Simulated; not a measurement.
AlGaP2 (zincblende [001] superlattice), computed twice by G0W0.

The cell holds 16 atoms: 4 Ga, 8 P and 4 Al. Its edges and angles: a = 3.830 Å, b = 3.830 Å, c = 21.626 Å, α = 90.0°, β = 90.0°, γ = 90.0°. It derives from GaP. Regions: GaP, 8 atoms (4 Ga and 4 P); AlP, 8 atoms (4 Al and 4 P). The structure's axis is c.

```xyz
16
Lattice="3.8302 0.0000 0.0000 0.0000 3.8302 0.0000 0.0000 0.0000 21.6256" Properties=species:S:1:pos:R:3 pbc="T T T"
Ga    0.0000    0.0000    0.7067
P     1.9151    0.0000    2.0485
Ga    1.9151    1.9151    3.3891
P     0.0000    1.9151    4.7302
Ga    0.0000    0.0000    6.0712
P     1.9151    0.0000    7.4118
Ga    1.9151    1.9151    8.7536
P     0.0000    1.9151   10.1002
Al    0.0000    0.0000   11.4571
P     1.9151    0.0000   12.8184
Al    1.9151    1.9151   14.1806
P     0.0000    1.9151   15.5430
Al    0.0000    0.0000   16.9053
P     1.9151    0.0000   18.2676
Al    1.9151    1.9151   19.6288
P     0.0000    1.9151   20.9857
```

The structure was relaxed with LDA. The runs that relaxed it are not among those shown. PAW set soft_2, made with PBE.

The first (start LDA, 4×4×2 mesh, 946 empty bands, screening to 120 eV; 1 × NVIDIA H100 80GB HBM3 (shared by 6 runs) with 3 threads of AMD EPYC 7R13 (Zen 3), shared host) gave, on its mesh: starting gap 1.24 eV, G0W0 gap 1.94 eV, RPA ε∞ (mean) 10.75, 2.4 min.

**Question.** The second changes empty bands from 946 to 239 and screening cutoff (eV) from 120.0 to 48. What does it give?

It gave: starting gap 1.24 eV, G0W0 gap 1.69 eV, RPA ε∞ (mean) 10.95, 27 s. The G0W0 gap moves by −0.25 eV, +0.00 eV from the start and −0.25 eV from the correction.

Limits: not at the basis limit; no spin-orbit coupling; coarse k mesh.

[Paths, hosts, dates, memory and timing lines, banners, echoed tables and standing remarks are left out of the program output.]

[Logs are printed without paths, hosts, clocks, repeated set-up lines and the standing remarks that a program may print on its own settings, such as how far it seeks lower states.]

[Runs of the session that timed out or met a known fault of the program may be left out.]

[Cells called generated may have been cut or substituted from an entry of the Crystallography Open Database or the Materials Project.]

[Hosts, paths, dates, database ids (printed as entryN), source tags and the programs' standing remarks are cut or masked in the printed files.]
